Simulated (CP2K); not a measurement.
# Core excitations of cyclopentadiene

Where do the core excitations of cyclopentadiene lie (C K edge), and which settings decide that?

Calculated with CP2K 2026.2; linear-response TDDFT with core-valence separation, all-electron GAPW.

**1. The starting structure**

Bond lengths: C1–C2 1.501 Å, C2–C3 1.340 Å, C3–C4 1.439 Å, C1–C5 1.501 Å, C4–C5 1.341 Å, C1–H6 1.094 Å, C1–H7 1.094 Å, C2–H8 1.079 Å, C3–H9 1.079 Å, C4–H10 1.079 Å, C5–H11 1.079 Å. Angles: C1–C2–C3 109.8°, C1–C2–H8 124.6°, C3–C2–H8 125.7°, C2–C1–C5 101.8°, C2–C1–H6 111.2°, C2–C1–H7 111.2°, C5–C1–H6 111.3°, C5–C1–H7 111.2°, H6–C1–H7 109.9°, C2–C3–C4 109.4°, C2–C3–H9 126.4°, C4–C3–H9 124.3°, C3–C4–C5 109.4°, C3–C4–H10 124.3°.

**2. Geometry**

The start structure is a rough guess, built from the bonding pattern.

The input, run.inp:

```
&GLOBAL
  PROJECT mol
  RUN_TYPE GEO_OPT
  PRINT_LEVEL LOW
  PREFERRED_DIAG_LIBRARY SCALAPACK
&END GLOBAL
&MOTION
  &GEO_OPT
    OPTIMIZER BFGS
    MAX_ITER 60
    MAX_FORCE 6.0E-4
    MAX_DR 6.0E-3
    RMS_DR 3.0E-3
  &END GEO_OPT
&END MOTION
&FORCE_EVAL
  &DFT
    BASIS_SET_FILE_NAME BASIS_MOLOPT_UZH
    POTENTIAL_FILE_NAME POTENTIAL_UZH
    CHARGE 0
    &MGRID
      CUTOFF 320
      REL_CUTOFF 40
    &END MGRID
    &SCF
      EPS_SCF 1.0E-6
      MAX_SCF 60
    &END SCF
    &XC
      &XC_FUNCTIONAL PBE
      &END XC_FUNCTIONAL
    &END XC
  &END DFT
  &SUBSYS
    &CELL
      ABC 12 12 12
      PERIODIC XYZ
    &END CELL
    &TOPOLOGY
      &CENTER_COORDINATES
      &END CENTER_COORDINATES
    &END TOPOLOGY
    &COORD
      C    -0.639000   -0.943700    0.062500
      C    -1.040600    0.447400   -0.331800
      C     0.023200    1.260700   -0.270300
      C     1.175000    0.508800    0.153100
      C     0.822800   -0.769100    0.353200
      H    -0.798600   -1.649800   -0.757400
      H    -1.182900   -1.276300    0.951300
      H    -2.039300    0.738200   -0.620000
      H     0.036100    2.315800   -0.498100
      H     2.160900    0.928700    0.283000
      H     1.482300   -1.560700    0.674500
    &END COORD
    &KIND C
      BASIS_SET TZV2P-MOLOPT-PBE-GTH-q4
      POTENTIAL GTH-PBE-q4
    &END KIND
    &KIND H
      BASIS_SET TZV2P-MOLOPT-PBE-GTH-q1
      POTENTIAL GTH-PBE-q1
    &END KIND
  &END SUBSYS
&END FORCE_EVAL
```

The run is started by

```bash
OMP_NUM_THREADS=4 cp2k.psmp -i run.inp -o run.out
```

Numbers of over 12 decimals in the logs are rounded to 6 here.

What it wrote:

```text
 [... set-up and first SCF ...]
    15 DIIS/Diag.  0.34E-06    1.1     0.00000027       -31.9635599365 -6.08E-13
  *** SCF run converged in    15 steps ***
  Electronic density on regular grids:        -26.0000000000       -0.0000000000
  Core density on regular grids:               25.9999999979       -0.0000000021
  Total charge density on r-space grids:       -0.0000000021
  Total charge density g-space grids:          -0.0000000021
  Overlap energy of the core charge distribution:               3.9426e-06
[...]
Total charge density on r-space grids:       -0.0000000021
  Total charge density g-space grids:          -0.0000000021
  Overlap energy of the core charge distribution:               2.96179e-06
  Self energy of the core charge distribution:                -75.096402
  Core Hamiltonian energy:                                     23.770499
  Hartree energy:                                              30.175956
  Exchange-correlation energy:                                -10.815551
  Total energy:                                               -31.965496
 ENERGY| Total FORCE_EVAL ( QS ) energy [hartree]            -31.965496
```

It took 87 s on 4 threads of Arm Neoverse N1, shared host; peak memory 1.1 GiB; 3.8 min of CPU time.

The optimisation converged. Bond lengths (Å): C1–C2 1.503, C1–C5 1.502, C2–C3 1.356, C3–C4 1.466, C4–C5 1.356, C–H 1.087 to 1.105.

**3. C K edge, PBEh(45%), aug-cc-pVDZ**

One atom of each bonding pattern is excited: C1 (bonded to 2 C and 2 H), C2 (bonded to 2 C and H), counted 2 times and C3 (bonded to 2 C and H), counted 2 times.

The input, run.inp:

```
&GLOBAL
  PROJECT mol
  RUN_TYPE ENERGY
  PRINT_LEVEL LOW
  PREFERRED_DIAG_LIBRARY SCALAPACK
&END GLOBAL
&FORCE_EVAL
  &DFT
    BASIS_SET_FILE_NAME EMSL_BASIS_SETS
    POTENTIAL_FILE_NAME POTENTIAL
    AUTO_BASIS RI_XAS MEDIUM
    CHARGE 0
    &MGRID
      CUTOFF 300
      REL_CUTOFF 50
      NGRIDS 5
    &END MGRID
    &QS
      METHOD GAPW
    &END QS
    &POISSON
      PERIODIC NONE
      PSOLVER WAVELET
    &END POISSON
    &SCF
      SCF_GUESS ATOMIC
      EPS_SCF 1.0E-07
      MAX_SCF 60
    &END SCF
    &XC
      &XC_FUNCTIONAL
        &HYB_GGA_XC_PBEH
          _BETA 0.45
        &END HYB_GGA_XC_PBEH
      &END XC_FUNCTIONAL
      &HF
        FRACTION 0.45
        &MEMORY
          MAX_MEMORY 6000
        &END MEMORY
      &END HF
    &END XC
    &XAS_TDP
      &DONOR_STATES
        DEFINE_EXCITED BY_INDEX
        ATOM_LIST 1 2 3
        STATE_TYPES 1s 1s 1s
        N_SEARCH 5
        LOCALIZE
      &END DONOR_STATES
      TAMM_DANCOFF T
      N_EXCITED 30
      GRID C 150 200
      &KERNEL
        RI_REGION 3
        &XC_FUNCTIONAL
          &HYB_GGA_XC_PBEH
            _BETA 0.45
          &END HYB_GGA_XC_PBEH
        &END XC_FUNCTIONAL
        &EXACT_EXCHANGE
          FRACTION 0.45
        &END EXACT_EXCHANGE
      &END KERNEL
    &END XAS_TDP
    &LOCALIZE
    &END LOCALIZE
  &END DFT
  &SUBSYS
    &CELL
      ABC 13 13 13
      PERIODIC NONE
    &END CELL
    &TOPOLOGY
      &CENTER_COORDINATES
      &END CENTER_COORDINATES
    &END TOPOLOGY
    &COORD
      C    -0.628202   -0.928619    0.061246
      C    -1.053459    0.456813   -0.336826
      C     0.021312    1.281255   -0.275008
      C     1.194654    0.515473    0.155316
      C     0.836735   -0.776859    0.357851
      H    -0.814847   -1.664993   -0.740502
      H    -1.190948   -1.298766    0.936703
      H    -2.066684    0.726680   -0.622872
      H     0.028335    2.344965   -0.506205
      H     2.190854    0.933429    0.289189
      H     1.482248   -1.589379    0.681107
    &END COORD
    &KIND C
      BASIS_SET aug-cc-pVDZ
      POTENTIAL ALL
    &END KIND
    &KIND H
      BASIS_SET aug-cc-pVDZ
      POTENTIAL ALL
    &END KIND
  &END SUBSYS
&END FORCE_EVAL
```

What it wrote:

```text
[banner, memory and clock lines left out]
 [... set-up lines ...]
 [... banner ...]
 TOTAL NUMBERS AND MAXIMUM NUMBERS
  Total number of            - Atomic kinds:                                   2
                             - Atoms:                                         11
                             - Shell sets:                                    70
                             - Shells:                                        75
                             - Primitive Cartesian functions:                127
                             - Cartesian basis functions:                    179
                             - Spherical basis functions:                    169
  Maximum angular momentum of the orbital basis functions:                     2
 SCF PARAMETERS         Density guess:                                    ATOMIC
                        max_scf:                                              60
                        max_scf_history:                                       0
                        max_diis:                                              4
                        eps_scf:                                        1.00E-07
                        eps_scf_history:                                0.00E+00
                        eps_diis:                                       1.00E-01
                        eps_eigval:                                     1.00E-05
                        level_shift [a.u.]:                             0.000000
                        Mixing method:                           DIRECT_P_MIXING
                        No outer SCF
 Extrapolation method: initial_guess
 Number of electrons:                                                         36
 Number of occupied orbitals:                                                 18
 Number of molecular orbitals:                                                18
 Number of orbital functions:                                                169
 Number of independent orbital functions:                                    169
 SCF WAVEFUNCTION OPTIMIZATION
  Step     Update method      Time    Convergence         Total energy    Change
     1 P_Mix/Diag. 0.40E+00    9.7     0.67575705      -195.4486178534 -1.95E+02
     2 P_Mix/Diag. 0.40E+00    3.0     0.37708852      -194.6326372683  8.16E-01
     3 P_Mix/Diag. 0.40E+00    3.0     0.23358358      -194.2677194935  3.65E-01
     4 P_Mix/Diag. 0.40E+00    2.9     0.14457124      -194.0967940091  1.71E-01
     5 P_Mix/Diag. 0.40E+00    3.0     0.08884670      -194.0120513051  8.47E-02
     6 DIIS/Diag.  0.39E-02    3.0     0.09213551      -193.9678002035  4.43E-02
     7 DIIS/Diag.  0.35E-03    3.0     0.00097183      -193.9112071081  5.66E-02
     8 DIIS/Diag.  0.16E-03    3.0     0.00074985      -193.9112080047 -8.97E-07
     9 DIIS/Diag.  0.11E-03    2.9     0.00030841      -193.9112080224 -1.76E-08
    10 DIIS/Diag.  0.41E-04    2.9     0.00006815      -193.9112080741 -5.17E-08
    11 DIIS/Diag.  0.12E-04    3.0     0.00001085      -193.9112080759 -1.79E-09
    12 DIIS/Diag.  0.19E-05    2.9     0.00000145      -193.9112080761 -1.90E-10
    13 DIIS/Diag.  0.70E-06    2.9     0.00000063      -193.9112080761 -6.00E-12
    14 DIIS/Diag.  0.23E-06    3.0     0.00000011      -193.9112080761 -9.66E-13
    15 DIIS/Diag.  0.38E-07    2.9     0.00000007      -193.9112080761  2.84E-14
  *** SCF run converged in    15 steps ***
  Electronic density on regular grids:        -26.6615631321        9.3384368679
  Core density on regular grids:               36.0000000000       -0.0000000000
  Hard and soft densities (Lebedev):         -194.9382950714     -185.5998579111
  Total Rho_soft + Rho1_hard - Rho1_soft      -36.0000002923
  Total charge density (r-space):              -0.0000002923
  Total Rho_soft + Rho0_soft (g-space):        -0.0000003464
  Overlap energy of the core charge distribution:               1.11636e-05
  Self energy of the core charge distribution:               -154.026577
  Core Hamiltonian energy:                                    -33.842091
  Hartree energy:                                              63.000875
  Exchange-correlation energy:                                 -6.640093
  Hartree-Fock Exchange energy:                               -12.603217
  GAPW| Exc from hard and soft atomic rho1:                    -9.872607
  GAPW| local Eh = 1 center integrals:                        -39.927509
  Total energy:                                              -193.911208
  !===========================================================================!
  !                              XAS TDP                                      !
  !    Starting TDDFPT driven X-rays absorption spectroscopy calculations     !
  !===========================================================================!
  # Create and initialize the XAS_TDP environment
 LOCALIZE| The spread relative to a set of orbitals is computed
 LOCALIZE| Orbitals to be localized: Those with index between          1 and        5
 LOCALIZE| Spread defined by the Berry phase operator
 LOCALIZE| Optimal unitary transformation generated by Jacobi algorithm
  XAS_TDP| Reference calculation: Restricted Closed-Shell Kohn-Sham
  XAS_TDP| Tamm-Dancoff Approximation (TDA): On
  XAS_TDP| Transition Dipole Representation: VELOCITY
  XAS_TDP| EPS_PGF_XAS: 1.0E-05 (= EPS_PGF_ORB)
  XAS_TDP| EPS_FILTER: 1.0E-10
  XAS_TDP| Radial Grid(s) Info: Kind,  na,  nr
                                   C, 150, 200
  XAS_TDP| RI Region's Radius:  3.00 Ang
  XAS_TDP| XC Kernel Functional(s) used for the kernel:
 [... set-up lines ...]
  XAS_TDP| Exact Exchange Kernel: Yes
  EXACT_EXCHANGE| Scale: 0.450
  EXACT_EXCHANGE| Potential : Coulomb
  EXACT_EXCHANGE| EPS_SCREENING: 1.0E-08
  XAS_TDP| Overlap matrix occupation:  1.00
  # Localizing core orbitals for better identification
    Spread Functional     sum_in -w_i ln(|z_in|^2)    sum_in w_i(1-|z_in|^2)
                          sum_in w_i(1-|z_in|^2)/n
    Initial Spread (Berry) :                20.0454308344       18.6414913957
                                             3.7282982791
    Localization by iterative Jacobi rotation
    Localization  for spin   1 converged in      4 iterations
    Spread Functional     sum_in -w_i ln(|z_in|^2)    sum_in w_i(1-|z_in|^2)
                          sum_in w_i(1-|z_in|^2)/n
    Total Spread (Berry) :                   0.4921508040        0.4916230399
                                             0.0983246080
  # Diagonalize localized MOs wrt the KS matrix in the subspace of each excited
    atom for better donor state identification.
  # Assign the relevant subset of the    5  lowest energy MOs to excited atoms
                    Associated    Associated        Distance to   MO spread (Ang^2)
  Spin  MO index    atom index     atom kind    MO center (Ang)   -w_i ln(|z_ij|^2)
     1         1             1             C          3.504E-06           2.756E-02
     1         2             2             C          5.405E-06           2.756E-02
     1         4             3             C          5.931E-06           2.756E-02
  # Integrating the xc kernel on the atomic grids ...
      Excited atom, natoms in RI_REGION:
                 1                    9
                 2                    9
                 3                    8
  # Computing the RI 3-center Coulomb integrals ...
  # Computing the RI 3-center Exchange integrals for batch    1(/   2) of 2 atoms of kind: C
  # Start of calculations for donor state of type 1s for atom   2 of kind C
    The following localized MO(s) have been associated with the donor state(s)
    based on the overlap with the components of a minimal STO basis:
                                             Spin   MO index     overlap(sum)
                                                1          2          0.98286
    The next best overlap for spin 1 is 0.00000 for MO with index    1
    Mulliken population analysis retricted to the associated MO(s) yields:
                                                  Spin  MO index     charge
                                                     1         2      0.982
    Calculations done:
    First singlet XAS excitation energy (eV):                280.865741
  # Start of calculations for donor state of type 1s for atom   3 of kind C
    The following localized MO(s) have been associated with the donor state(s)
    based on the overlap with the components of a minimal STO basis:
                                             Spin   MO index     overlap(sum)
                                                1          4          0.98125
    The next best overlap for spin 1 is 0.00000 for MO with index    1
    Mulliken population analysis retricted to the associated MO(s) yields:
                                                  Spin  MO index     charge
                                                     1         4      0.980
    Calculations done:
    First singlet XAS excitation energy (eV):                281.233623
  # Computing the RI 3-center Exchange integrals for batch    2(/   2) of 1 atoms of kind: C
  # Start of calculations for donor state of type 1s for atom   1 of kind C
    The following localized MO(s) have been associated with the donor state(s)
    based on the overlap with the components of a minimal STO basis:
                                             Spin   MO index     overlap(sum)
                                                1          1          0.98628
    The next best overlap for spin 1 is 0.00000 for MO with index    1
    Mulliken population analysis retricted to the associated MO(s) yields:
                                                  Spin  MO index     charge
                                                     1         1      0.986
    Calculations done:
    First singlet XAS excitation energy (eV):                282.727808
  !===========================================================================!
  !     End of TDDFPT driven X-rays absorption spectroscopy calculations      !
  !===========================================================================!
 ENERGY| Total FORCE_EVAL ( QS ) energy [hartree]           -193.911208
```

Run time: 68 s. Hardware: 4 threads; peak memory 1.9 GiB; 3.2 min of CPU time.

169 basis functions. The leading line of an atom is its first one with 35 % of the strongest within 2.5 eV of its lowest line over the strength cut. The first lines with a strength over 0.0015, states within 0.01 eV together:

```csv
atom,energy (eV),states,"strength, one atom"
C1 (bonded to 2 C and 2 H),284.05,1,0.0098
,284.73,1,0.0221
,286.79,1,0.0121
,286.87,1,0.0067
,286.99,1,0.0156
,287.24,1,0.0290
,287.37,2,0.0121
"C2 (bonded to 2 C and H), 2 alike",280.87,1,0.0491
,284.10,1,0.0083
,284.95,1,0.0024
,285.35,1,0.0030
,285.93,1,0.0023
,286.54,1,0.0030
,286.80,1,0.0072
"C3 (bonded to 2 C and H), 2 alike",281.23,1,0.0433
,284.15,1,0.0088
,284.32,1,0.0146
,284.98,1,0.0029
,285.90,1,0.0034
,286.39,1,0.0023
,286.87,1,0.0063
```

On this uncorrected scale the thresholds (GW2X ionisation energy less its shift, from the run below) lie at C1 286.0, C2 285.9 and C3 285.9 eV; lines above them are discretised continuum.

Broadened with Gaussians of full width 0.5 eV, alike atoms added (oscillator strength per eV; rows of zeros left out):

| E (eV) | sum | C1 | C2 | C3 |
| --- | --- | --- | --- | --- |
| 280.25 | 0.003 | 0.000 | 0.003 | 0.000 |
| 280.50 | 0.043 | 0.000 | 0.042 | 0.000 |
| 280.75 | 0.170 | 0.000 | 0.158 | 0.012 |
| 281.00 | 0.239 | 0.000 | 0.150 | 0.089 |
| 281.25 | 0.198 | 0.000 | 0.036 | 0.161 |
| 281.50 | 0.077 | 0.000 | 0.002 | 0.074 |
| 281.75 | 0.009 | 0.000 | 0.000 | 0.009 |
| 283.50 | 0.002 | 0.001 | 0.001 | 0.000 |
| 283.75 | 0.022 | 0.007 | 0.008 | 0.007 |
| 284.00 | 0.090 | 0.018 | 0.028 | 0.044 |
| 284.25 | 0.120 | 0.015 | 0.024 | 0.081 |
| 284.50 | 0.079 | 0.026 | 0.006 | 0.047 |
| 284.75 | 0.062 | 0.041 | 0.007 | 0.014 |
| 285.00 | 0.046 | 0.020 | 0.014 | 0.012 |
| 285.25 | 0.028 | 0.005 | 0.017 | 0.007 |
| 285.50 | 0.021 | 0.002 | 0.014 | 0.006 |
| 285.75 | 0.026 | 0.001 | 0.012 | 0.013 |
| 286.00 | 0.025 | 0.001 | 0.010 | 0.014 |
| 286.25 | 0.021 | 0.002 | 0.009 | 0.011 |
| 286.50 | 0.053 | 0.014 | 0.025 | 0.014 |
| 286.75 | 0.133 | 0.052 | 0.054 | 0.027 |
| 287.00 | 0.192 | 0.087 | 0.065 | 0.040 |
| 287.25 | 0.200 | 0.093 | 0.056 | 0.051 |
| 287.50 | 0.133 | 0.047 | 0.044 | 0.042 |
| 287.75 | 0.068 | 0.011 | 0.033 | 0.024 |
| 288.00 | 0.083 | 0.015 | 0.037 | 0.031 |
| 288.25 | 0.098 | 0.030 | 0.034 | 0.034 |
| 288.50 | 0.095 | 0.027 | 0.028 | 0.039 |
| 288.75 | 0.068 | 0.012 | 0.017 | 0.040 |
| 289.00 | 0.031 | 0.004 | 0.009 | 0.019 |
| 289.25 | 0.023 | 0.006 | 0.011 | 0.006 |
| 289.50 | 0.040 | 0.010 | 0.017 | 0.014 |
| 289.75 | 0.046 | 0.006 | 0.014 | 0.026 |
| 290.00 | 0.037 | 0.003 | 0.009 | 0.024 |
| 290.25 | 0.027 | 0.002 | 0.009 | 0.016 |

[end of part 1 of 3]

[Banner, clock and machine lines of the logs are left out without a mark of their own.]

[Logs are printed without paths, hosts, clocks, repeated set-up lines and the standing remarks that a program may print on its own settings, such as how far it seeks lower states.]

[Hosts, paths, dates, database ids (printed as entryN), source tags and the programs' standing remarks are cut or masked in the printed files.]
